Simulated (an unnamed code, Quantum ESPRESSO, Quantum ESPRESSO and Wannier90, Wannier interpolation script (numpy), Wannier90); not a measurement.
# honeycomb sheet of PBi: spin Hall conductivity from Wannier functions

Wanted: a Wannier model of honeycomb sheet of PBi with spin–orbit coupling and its spin Hall conductivity.

Main program and level: Quantum ESPRESSO and Wannier90; PBE, plane waves, spinors with spin–orbit coupling; Wannier interpolation.

### 1. The starting structure

The cell holds 2 atoms: 1 P and 1 Bi. Cell: a = 3.692 Å, b = 3.692 Å, c = 14.400 Å, α = 90.0°, β = 90.0°, γ = 120.0°. own sheet built from covalent radii, 13 A of vacuum; start for a relaxation. Vacuum lies along c.

 

### 2. Coarse relaxation

The built sheet is only a guess, so atoms and in-plane cell are relaxed first, cheaply: no spin–orbit coupling and a coarse mesh. The height of the cell is held.

Contents of input.yaml:

```yaml
crystal:
  lattice:
    - [3.691544, 0.0, 0.0]
    - [-1.845772, 3.196971, 0.0]
    - [0.0, 0.0, 14.4]
  atoms:
    - { symbol: P, position: [0.33333333, 0.66666667, 0.54861111] }
    - { symbol: Bi, position: [0.66666667, 0.33333333, 0.45138889] }
kpoints:
  mp_grid: { grid: [5, 5, 1] }
scf:
  occupations: { method: fermi_dirac, width: 0.05 }
  max_iter: 100
  lower_state_search: "off"
hamiltonian:
  xc: pbe
  pseudopotentials: { kind: paw, paw: { folder: soft_1 } }
relax:
  adjacent_minimum: "off"
  f_tol: 0.05
  max_steps: 40
  cell: { fix: [c, alpha, beta] }
```

Command:

```sh
> dft run input.yaml --threads 4 --pin off --max-ram 10240MiB --backend cpu --events-out ev --progress --plain --runs-dir out
```

Numbers of over 12 decimals in the logs are rounded to 6 here.

The log of the run:

```text
Engine: dft, aarch64-unknown-linux-gnu
Pseudopotentials: kind: paw
Pseudopotential: P, paw, valence charge 5, recommended cutoff 420 eV (normal), soft_1/P.paw
Pseudopotential: Bi, paw, valence charge 15, recommended cutoff 420 eV (normal), soft_1/Bi.paw
Functional definition: PBE
  parameter kappa = 0.804
  parameter beta = 0.066725
  exchange = pbe_x(kappa = kappa, mu = beta*pi^2/3)
[...]
P = ⅓ Tr σ = -0.0051 GPa (-0.051 kbar)
--- Relaxed structure (5 steps of the walk, 5 accepted, 1 SCFs on fresh bases) ---
  F+E_penalty+E_count = -13154.41836649 eV   max|allowed force component| = 1.783e-3 eV/Å   (the final SCF, on the basis selected at the relaxed cell)
  cell:  # Å, volume = 188.9210 Å³
    - [3.892185, 0, 0]
    - [-1.946093, 3.370731, 0]
    - [0, 0, 14.4]
  atoms:
    - { symbol: P, position: [0.333333, 0.666667, 0.551053] }
    - { symbol: Bi, position: [0.666667, 0.333333, 0.448947] }
[key lines of the parts left out:]
SCF converged after 7 iterations
Free energy (F): -13154.418366 eV
Fermi energy:    -0.621638 eV
```

It took 5.4 s on 4 threads of Arm Neoverse V2, shared host; peak memory 0.41 GiB.

Relaxation path:

```tsv
step	energy less that of the first step (eV)	largest force component (eV/Å)	pressure (GPa)	volume (Å³)
1	0.0000	1.7473	3.07	169.95
2	-0.1219	1.4201	-0.86	184.05
3	-0.2329	0.0437	-0.29	193.41
4	-0.2383	0.0152	-0.08	189.94
5	-0.2386	0.0017	-0.01	188.92
6*	-0.2392	0.0018	-0.01	188.92
```

Relaxation steps marked * repeat the geometry before them on a plane-wave basis chosen anew for their cell, so energy and pressure can jump there.

Forces are held to the 6 operations that the run works with; a distortion that breaks them can't arise in this run.

```tsv
cell as run	before	after	change
a (Å)	3.692	3.892	+5.4 %
b (Å)	3.692	3.892	+5.4 %
```

The atoms that moved most (Å, along periodic axes as changes of fractional coordinates times the final cell, across vacuum about the mean position):

```tsv
atom	dx	dy	dz	length
P1	0.000	0.000	0.035	0.035
Bi2	0.000	0.000	-0.035	0.035
```

Final coordinates:

```xyz
2
Lattice="3.8922 0.0000 0.0000 -1.9461 3.3707 0.0000 0.0000 0.0000 14.4000" Properties=species:S:1:pos:R:3
P     0.0000    2.2472    7.9352
Bi    1.9461    1.1236    6.4648
```

### 3. Relaxation

A finer mesh and a tighter force limit carry the relaxation on; a new start also renews the basis for the changed cell.

input.yaml, the sections that differ from step 2:

```yaml
crystal:
  lattice:
    - [3.8921853339, 0.0, 0.0]
    - [-1.9460926669, 3.3707313754, 0.0]
    - [0.0, 0.0, 14.4]
  atoms:
    - { symbol: P, position: [0.3333333333, 0.6666666667, 0.5510533789] }
    - { symbol: Bi, position: [0.6666666667, 0.3333333333, 0.4489466211] }
kpoints:
  mp_grid: { grid: [7, 7, 1] }
relax:
  adjacent_minimum: "off"
  f_tol: 0.01
  max_steps: 60
  cell: { fix: [c, alpha, beta] }
# scf, hamiltonian: as in step 2
```

The log of the run:

```text
[...]
Crystal: 2 atoms, lattice volume = 188.921 Å³
Basis set: ecut = 420 eV, 3733 PW (Γ), exchange–correlation on 54×54×200 points (8 copies of the dense FFT grid, shifted against one another)
Bands: 14, of which v1, the nominal top of the filled ones, is band 10 counted from 1 (9 counted from 0)
Symmetry: 6 space group operations
[...]
k-points: 8 of 49 (time reversal used)
[...]
0.000000       0.007254      -0.000000
       -0.000000      -0.000000      -0.003552
  P = ⅓ Tr σ = 0.0037 GPa (0.037 kbar)
--- Relaxed structure (3 steps of the walk, 3 accepted, 1 SCFs on fresh bases) ---
[...]
cell:  # Å, volume = 188.1043 Å³
    - [3.883764, -2.8804979786489674e-11, 0]
    - [-1.941882, 3.363438, 0]
    - [0, 0, 14.4]
  atoms:
    - { symbol: P, position: [0.333333, 0.666667, 0.551168] }
    - { symbol: Bi, position: [0.666667, 0.333333, 0.448832] }
[key lines of the parts left out:]
SCF converged after 7 iterations
Free energy (F): -13154.452887 eV
Fermi energy:    -0.598493 eV
```

Run time: 2.2 s. Hardware: 4 threads; peak memory 0.42 GiB; 7.6 s of CPU time.

Step by step:

```tsv
step	energy less that of the first step (eV)	largest force component (eV/Å)	pressure (GPa)	volume (Å³)
1	0.0000	0.0077	-0.04	188.92
2	-0.0001	0.0440	-0.03	188.09
3	-0.0002	0.0047	0.00	188.10
4*	-0.0002	0.0047	0.00	188.10
```

Relaxation steps marked * repeat the geometry before them on a plane-wave basis chosen anew for their cell, so energy and pressure can jump there.

Forces are held to the 6 operations that the run works with; a distortion that breaks them can't arise in this run.

```tsv
cell as run	before	after	change
a (Å)	3.892	3.884	-0.2 %
b (Å)	3.892	3.884	-0.2 %
```

Final coordinates:

```
P Bi
1.0
     3.88376    0.00000    0.00000
    -1.94188    3.36344    0.00000
     0.00000    0.00000   14.40000
P Bi
1 1
Direct
  0.33333 0.66667 0.55117
  0.66667 0.33333 0.44883
```

The relaxations use PAW potentials, the runs below norm-conserving ones.

### 4. The state with spin–orbit coupling

A spin Hall current needs spin–orbit coupling here, so the states are spinors from the start. The run fixes the density and the energy scale for the windows of the Wannier step.

Contents of scf.in:

```
&control
  calculation = 'scf', prefix = 'w', outdir = './tmp', pseudo_dir = './pseudo'
/
&system
  ibrav = 0, nat = 2, ntyp = 2
  ecutwfc = 56
  occupations = 'smearing', smearing = 'fd', degauss = 0.003675
  nbnd = 29
  noncolin = .true., lspinorb = .true.
/
&electrons
  conv_thr = 1e-09, mixing_beta = 0.4, mixing_mode = 'plain', electron_maxstep = 100
/
CELL_PARAMETERS angstrom
 3.88376382 -0.00000000 -0.00000000
 -1.94188191 3.36343813 0.00000000
 -0.00000000 -0.00000000 14.40000000
ATOMIC_SPECIES
 P 1.0 P.upf
 Bi 1.0 Bi.upf
ATOMIC_POSITIONS crystal
 P 0.33333333 0.66666667 0.55116752
 Bi 0.66666667 0.33333333 0.44883248
K_POINTS automatic
 6 6 1 0 0 0
```

Command:

```sh
> OMP_NUM_THREADS=1 mpirun -n 4 pw.x -nk 4 -in scf.in > scf.out
```

The log of the run:

```text
[excerpt: banner, timings and solver notes left out]
Program PWSCF v.7.5 starts
     bravais-lattice index     =            0
     lattice parameter (alat)  =       7.3392  a.u.
     unit-cell volume          =    1269.3908 (a.u.)^3
     number of atoms/cell      =            2
     number of atomic types    =            2
     number of electrons       =        20.00
     number of Kohn-Sham states=           29
     kinetic-energy cutoff     =      56.0000  Ry
     charge density cutoff     =     224.0000  Ry
     scf convergence threshold =      1.0E-09
     mixing beta               =       0.4000
     number of iterations used =            8  plain     mixing
     Exchange-correlation= PBE
                           (   1   4   3   4   0   0   0)
     Non magnetic calculation with spin-orbit
     celldm(1)=   7.339250  celldm(2)=   0.000000  celldm(3)=   0.000000
     celldm(4)=   0.000000  celldm(5)=   0.000000  celldm(6)=   0.000000
     crystal axes: (cart. coord. in units of alat)
               a(1) = (   1.000000  -0.000000  -0.000000 )
               a(2) = (  -0.500000   0.866025   0.000000 )
               a(3) = (  -0.000000  -0.000000   3.707743 )
     reciprocal axes: (cart. coord. in units 2 pi/alat)
               b(1) = (  1.000000  0.577350  0.000000 )
               b(2) = (  0.000000  1.154701  0.000000 )
               b(3) = (  0.000000  0.000000  0.269706 )
     PseudoPot. # 1 for P  read from file:
     ./pseudo/P.upf
     Pseudo is Norm-conserving + core correction, Zval =  5.0
     Generated using ONCVPSP code by D. R. Hamann
     PseudoPot. # 2 for Bi read from file:
     ./pseudo/Bi.upf
     Pseudo is Norm-conserving + core correction, Zval = 15.0
     Generated using ONCVPSP code by D. R. Hamann
     atomic species   valence    mass     pseudopotential
     P                 5.00     1.00000     P ( 1.00)
     Bi               15.00     1.00000     Bi( 1.00)
      6 Sym. Ops. (no inversion) found
   Cartesian axes
     site n.     atom                  positions (alat units)
         1        P      tau(   1) = (  -0.0000000   0.5773503   2.0435878  )
         2        Bi     tau(   2) = (   0.5000000   0.2886751   1.6641557  )
     number of k points=     7  Fermi-Dirac smearing, width (Ry)=  0.0037
                       cart. coord. in units 2pi/alat
        k(    1) = (   0.0000000   0.0000000   0.0000000), wk =   0.0277778
        k(    2) = (   0.0000000   0.1924501   0.0000000), wk =   0.1666667
[... cut ...]
    -2.8497  -2.5462  -1.9448  -1.7359   0.0760   0.4357   1.8754   2.4854
     2.9717   3.1455   4.4284   4.4734   5.0908
          k = 0.0000-0.5774 0.0000 (  8996 PWs)   bands (ev):
   -24.9419 -24.9419 -24.8965 -24.8965 -21.9841 -21.9841 -21.9385 -21.9385
   -21.8969 -21.8969 -11.6999 -11.6999  -9.8153  -9.8153  -4.4537  -4.4537
    -2.9950  -2.9950  -2.4086  -2.4086   0.5026   0.5026   1.7580   1.7580
     3.0390   3.0390   4.6320   4.6320   6.1156
          k = 0.1667 0.2887 0.0000 (  8977 PWs)   bands (ev):
   -24.9483 -24.9440 -24.8988 -24.8953 -21.9896 -21.9803 -21.9407 -21.9371
   -21.9073 -21.9039 -12.8532 -12.8170  -8.6188  -8.5502  -4.4418  -3.6405
    -3.4725  -2.8506  -1.7491  -1.4793   0.8485   1.2187   1.6663   2.2584
     2.8852   3.0984   4.2632   4.2843   4.8673
          k = 0.1667 0.4811 0.0000 (  8982 PWs)   bands (ev):
   -24.9454 -24.9374 -24.8983 -24.8954 -21.9862 -21.9717 -21.9459 -21.9373
   -21.8997 -21.8987 -11.8021 -11.7651  -9.6417  -9.5734  -4.8317  -4.2210
    -3.7690  -3.3139  -2.4154  -2.1367   0.8722   1.1949   1.7958   2.1866
     2.7274   2.9249   5.0001   5.1135   5.8043
          k = 0.3333 0.5774 0.0000 (  9003 PWs)   bands (ev):
   -24.9453 -24.9335 -24.8990 -24.8952 -21.9819 -21.9577 -21.9565 -21.9398
   -21.8991 -21.8989 -11.0417 -11.0390 -10.3393 -10.2125  -5.3657  -4.6211
    -3.6145  -2.8642  -2.8376  -2.6895   0.4493   0.9187   2.0502   2.7442
     3.1356   3.2396   6.0273   6.1337   6.3368
     the Fermi energy is    -0.5497 ev
!    total energy              =    -177.60106364 Ry
     estimated scf accuracy    <          4.8E-10 Ry
     smearing contrib. (-TS)   =      -0.00000007 Ry
     internal energy E=F+TS    =    -177.60106357 Ry
     The total energy is F=E-TS. E is the sum of the following terms:
     one-electron contribution =    -362.61929788 Ry
     hartree contribution      =     185.21984957 Ry
     xc contribution           =     -47.07258470 Ry
     ewald contribution        =      46.87096944 Ry
     convergence has been achieved in  10 iterations
     XML data file, charge density, pseudopotentials, collected wavefunctions
     Called by init_run:
     Called by electrons:
     Called by c_bands:
     Called by *egterg:
     Called by h_psi:
     General routines
     Parallel routines
=------------------------------------------------------------------------------=
   JOB DONE.
=------------------------------------------------------------------------------=
=------------------------------------------------------------------------------=
   JOB DONE.
=------------------------------------------------------------------------------=
```

Read from the output:

```yaml
fermi_energy: -0.5497 eV
```

The run, held to time reversal, converged; its Fermi energy lies at -0.55 eV on this program's zero.

### 5. States along a path

A path that lies mostly off the mesh serves as the test of the interpolation.

Contents of bands.in:

```
&control
  calculation = 'bands', prefix = 'w', outdir = './tmp', pseudo_dir = './pseudo', verbosity = 'low'
/
&system
  ibrav = 0, nat = 2, ntyp = 2
  ecutwfc = 56
  occupations = 'smearing', smearing = 'fd', degauss = 0.003675
  nbnd = 29
  noncolin = .true., lspinorb = .true.
/
&electrons
  conv_thr = 1e-09, mixing_beta = 0.4, mixing_mode = 'plain', electron_maxstep = 100, diago_full_acc = .true.
/
CELL_PARAMETERS angstrom
 3.88376382 -0.00000000 -0.00000000
 -1.94188191 3.36343813 0.00000000
 -0.00000000 -0.00000000 14.40000000
ATOMIC_SPECIES
 P 1.0 P.upf
 Bi 1.0 Bi.upf
ATOMIC_POSITIONS crystal
 P 0.33333333 0.66666667 0.55116752
 Bi 0.66666667 0.33333333 0.44883248
K_POINTS crystal_b
4
 0.00000000 0.00000000 0.00000000 10
 0.50000000 0.00000000 -0.00000000 10
 0.33333333 0.33333333 -0.00000000 10
 0.00000000 0.00000000 0.00000000 10
```

Command:

```sh
> OMP_NUM_THREADS=1 mpirun -n 4 pw.x -nk 4 -in bands.in > bands.out
```

The log of the run:

```text
[excerpt: banner, timings and solver notes left out]
[banner, memory and clock lines left out]
     bravais-lattice index     =            0
     lattice parameter (alat)  =       7.3392  a.u.
     unit-cell volume          =    1269.3908 (a.u.)^3
     number of atoms/cell      =            2
     number of atomic types    =            2
     number of electrons       =        20.00
     number of Kohn-Sham states=           29
     kinetic-energy cutoff     =      56.0000  Ry
     charge density cutoff     =     224.0000  Ry
     Exchange-correlation= PBE
[...]
-1.5168  -1.4238  -1.2965  -1.2174   0.2672   0.4777   1.6185   1.7991
     2.8473   2.9043   3.3256   3.3286   3.8882
          k = 0.0000 0.0000 0.0000 (  8999 PWs)   bands (ev):
   -24.9541 -24.9541 -24.8978 -24.8978 -21.9982 -21.9982 -21.9312 -21.9312
   -21.9162 -21.9162 -13.7807 -13.7807  -8.1777  -8.1777  -2.1518  -2.1518
    -1.3188  -1.3188  -1.1109  -1.1109   0.0913   0.0913   1.7083   1.7083
     2.9223   2.9223   3.2733   3.2733   3.8447
     XML data file, pseudopotentials, collected wavefunctions
```

### 6. Non-self-consistent run

This interface needs every point of a uniform mesh, without symmetry, and many empty states for the outer window.

Contents of nscf.in:

```
&control
  calculation = 'nscf', prefix = 'w', outdir = './tmp', pseudo_dir = './pseudo', verbosity = 'low'
/
&system
  ibrav = 0, nat = 2, ntyp = 2
  ecutwfc = 56
  occupations = 'smearing', smearing = 'fd', degauss = 0.003675
  nbnd = 64
  noncolin = .true., lspinorb = .true.
  nosym = .true., noinv = .true.
/
&electrons
  conv_thr = 1e-09, mixing_beta = 0.4, mixing_mode = 'plain', electron_maxstep = 100, diago_full_acc = .true.
/
CELL_PARAMETERS angstrom
 3.88376382 -0.00000000 -0.00000000
 -1.94188191 3.36343813 0.00000000
 -0.00000000 -0.00000000 14.40000000
ATOMIC_SPECIES
 P 1.0 P.upf
 Bi 1.0 Bi.upf
ATOMIC_POSITIONS crystal
 P 0.33333333 0.66666667 0.55116752
 Bi 0.66666667 0.33333333 0.44883248
K_POINTS crystal
16
 0.0000000000 0.0000000000 0.0000000000 0.06250000
 0.0000000000 0.2500000000 0.0000000000 0.06250000
 0.0000000000 0.5000000000 0.0000000000 0.06250000
 ... (the rest of the uniform mesh)
```

Command:

```sh
> OMP_NUM_THREADS=1 mpirun -n 4 pw.x -nk 4 -in nscf.in > nscf.out
```

The log of the run:

```text
[excerpt: banner, timings and solver notes left out]
[banner, memory and clock lines left out]
     bravais-lattice index     =            0
     lattice parameter (alat)  =       7.3392  a.u.
     unit-cell volume          =    1269.3908 (a.u.)^3
     number of atoms/cell      =            2
     number of atomic types    =            2
     number of electrons       =        20.00
     number of Kohn-Sham states=           64
     kinetic-energy cutoff     =      56.0000  Ry
     charge density cutoff     =     224.0000  Ry
[...]
2.9161   3.3287   5.1797   5.3451   5.9404   5.9939   6.1448   6.1828
     6.5075   6.5534   6.9935   7.0617   8.1371   8.2539   8.5187   8.5797
     8.8338   8.8592   9.2258   9.2979   9.6241   9.6377   9.6749   9.7061
    10.3062  10.6201  10.8644  11.0317  11.4328  11.5809  11.6815  11.6905
    12.0649  12.2003  12.6005  12.6130  12.7627  12.7799  12.8188  12.8827
     the Fermi energy is    -0.5214 ev
     (compare with:    -0.5497 eV, computed in scf)
     XML data file, pseudopotentials, collected wavefunctions
```

### 7. Overlaps, projections and spin matrices

Overlaps between neighbouring points give spreads and the position operator; the spin matrices serve the spin current.

Contents of pw2wan.in:

```
&inputpp
  outdir = './tmp', prefix = 'w', seedname = 'w'
  write_mmn = .true., write_amn = .true., write_spn = .true., spn_formatted = .true.
/
```

Command:

```sh
> OMP_NUM_THREADS=1 mpirun -n 4 pw2wannier90.x -in pw2wan.in > pw2wannier90.out
```

The log of the run:

```text
[excerpt: banner, timings and solver notes left out]
[banner, memory and clock lines left out]
     Reading nscf_save data
     ./tmp/w.save/
     IMPORTANT: XC functional enforced from input :
     Exchange-correlation= PBE
                           (   1   4   3   4   0   0   0)
     Any further DFT definition will be discarded
     Please, verify this is what you really want
     Reading collected, re-writing distributed wavefunctions
      Spin CASE ( non-collinear )
  Wannier mode is: standalone
  -----------------
  *** Reading nnkp
  -----------------
[...]
-0.000005    0.577353    2.043597  1  1  1    1.000000
[... cut ...]
  *** Compute  A projections
  Number of local k points =       16
  AMN calculated
  ---------------
  *** Compute  M
  ---------------
  Number of local k points =       16
  MMN calculated
  ------------------
  *** Compute  Spin
  ------------------
  Number of local k points =       16
  SPIN calculated
  *** Orbital terms are not computed
  *** SHC terms are not computed
  ----------------
  *** Write bands
  ----------------
  *** Plot info is not printed
  *** Parity info is not printed
  ------------
  *** Stop pp
  ------------
     Internal routines:
     Internal routines:
```

(Part 1 of 3 ends here.)

[Logs and program files are shortened in this print: banners, set-up blocks, solver, clock and traceback lines can be left out without a mark of their own.]

[Logs are printed without paths, hosts, clocks, repeated set-up lines and the standing remarks that a program may print on its own settings, such as how far it seeks lower states.]

[Hosts, paths, dates, database ids (printed as entryN), source tags and the programs' standing remarks are cut or masked in the printed files.]

[Where a cell is said to come from a database of computed structures, the database is the Materials Project.]

[Lattice constants of own cells that a recipe calls measured were typed without a cited source.]
